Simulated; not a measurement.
# Bi2Se3 quintuple layer bilayer, AB: gap against displacement field D/eps0, fitted and tested on a withheld row

System: Bi2Se3 quintuple layer bilayer, AB, 6 Se and 4 Bi in the cell. Cell as run: a = 4.133, b = 4.133, c = 64.042 Å, angles 90.0, 90.0, 120.0°, 10 atoms. From the study “The Bi2Se3 quintuple layer bilayer (AB) between two gates”.

Method: plane-wave DFT, PBE-D3(BJ), built-in PAW; response to a displacement field between two gates. Spin-orbit coupling is left out, which matters for the bands of elements this heavy.

The smaller of the gaps on the path and on the k-mesh, counted as 0 under 0.03 eV.

Results; the value marked ? is withheld:

| displacement field D/eps0 (V/nm) | gap (eV) |
| --- | --- |
| -1.8095 | 0.4960 |
| 0 | 0.5003 |
| 0.90476 | 0.4993 |
| 1.8095 | 0.4961 |
| 2.7143 | ? |
| 3.619 | 0.4843 |

What gap should the row at displacement field D/eps0 = 2.7143 V/nm hold? Fit a suitable law to the other rows.

**Law.** A field shifts band edges to first order where they sit on different layers and to second order through mixing, so the gap is fitted as a parabola in the field. In symbols, E_g = c0 + c1 D + c2 D², with gap in eV.

**Fit.** Least squares on 5 rows gives c0 = 0.500197, c1 = 6.2372e-5 and c2 = -0.0012347.

| displacement field D/eps0 (V/nm) | computed | fit | computed − fit |
| --- | --- | --- | --- |
| -1.8095 | 0.4960 | 0.49604 | -0.00004 |
| 0 | 0.5003 | 0.50020 | 0.00010 |
| 0.90476 | 0.4993 | 0.49924 | 0.00006 |
| 1.8095 | 0.4961 | 0.49627 | -0.00017 |
| 3.619 | 0.4843 | 0.48425 | 0.00005 |

The linear term is 6.2e-5 eV per V/nm and the quadratic one -0.00123 eV per (V/nm)².

**Prediction.** At displacement field D/eps0 = 2.7143 V/nm the law predicts 0.49127 eV. The computed value is 0.4910 eV, 0.00027 below the prediction (0.1 % of it). The row lies between fitted rows, so this is an interpolation. The miss is 2.8 times the rms residual of the fit, 0.00010.

Measured cost of this study's runs, whether or not they are used above (PBE-D3(BJ), Bi2Se3, 10 atoms, k-mesh 24×24×1, cutoff 420 eV), all on 8 threads of Arm Neoverse V2, shared host:

| run | runs | wall time |
| --- | --- | --- |
| SCF, bands and DOS | 3 | 3.7 to 3.9 min each |
| SCF and bands | 3 | 3.8 to 4 min each |

[Hosts, paths, dates, database ids (printed as entryN), source tags and the programs' standing remarks are cut or masked in the printed files.]

[Maps of the electrostatic potential energy from the program leave out the sawtooth potential of an applied field or a dipole correction, so their vacuum need not be flat; planar profiles and work functions include it.]
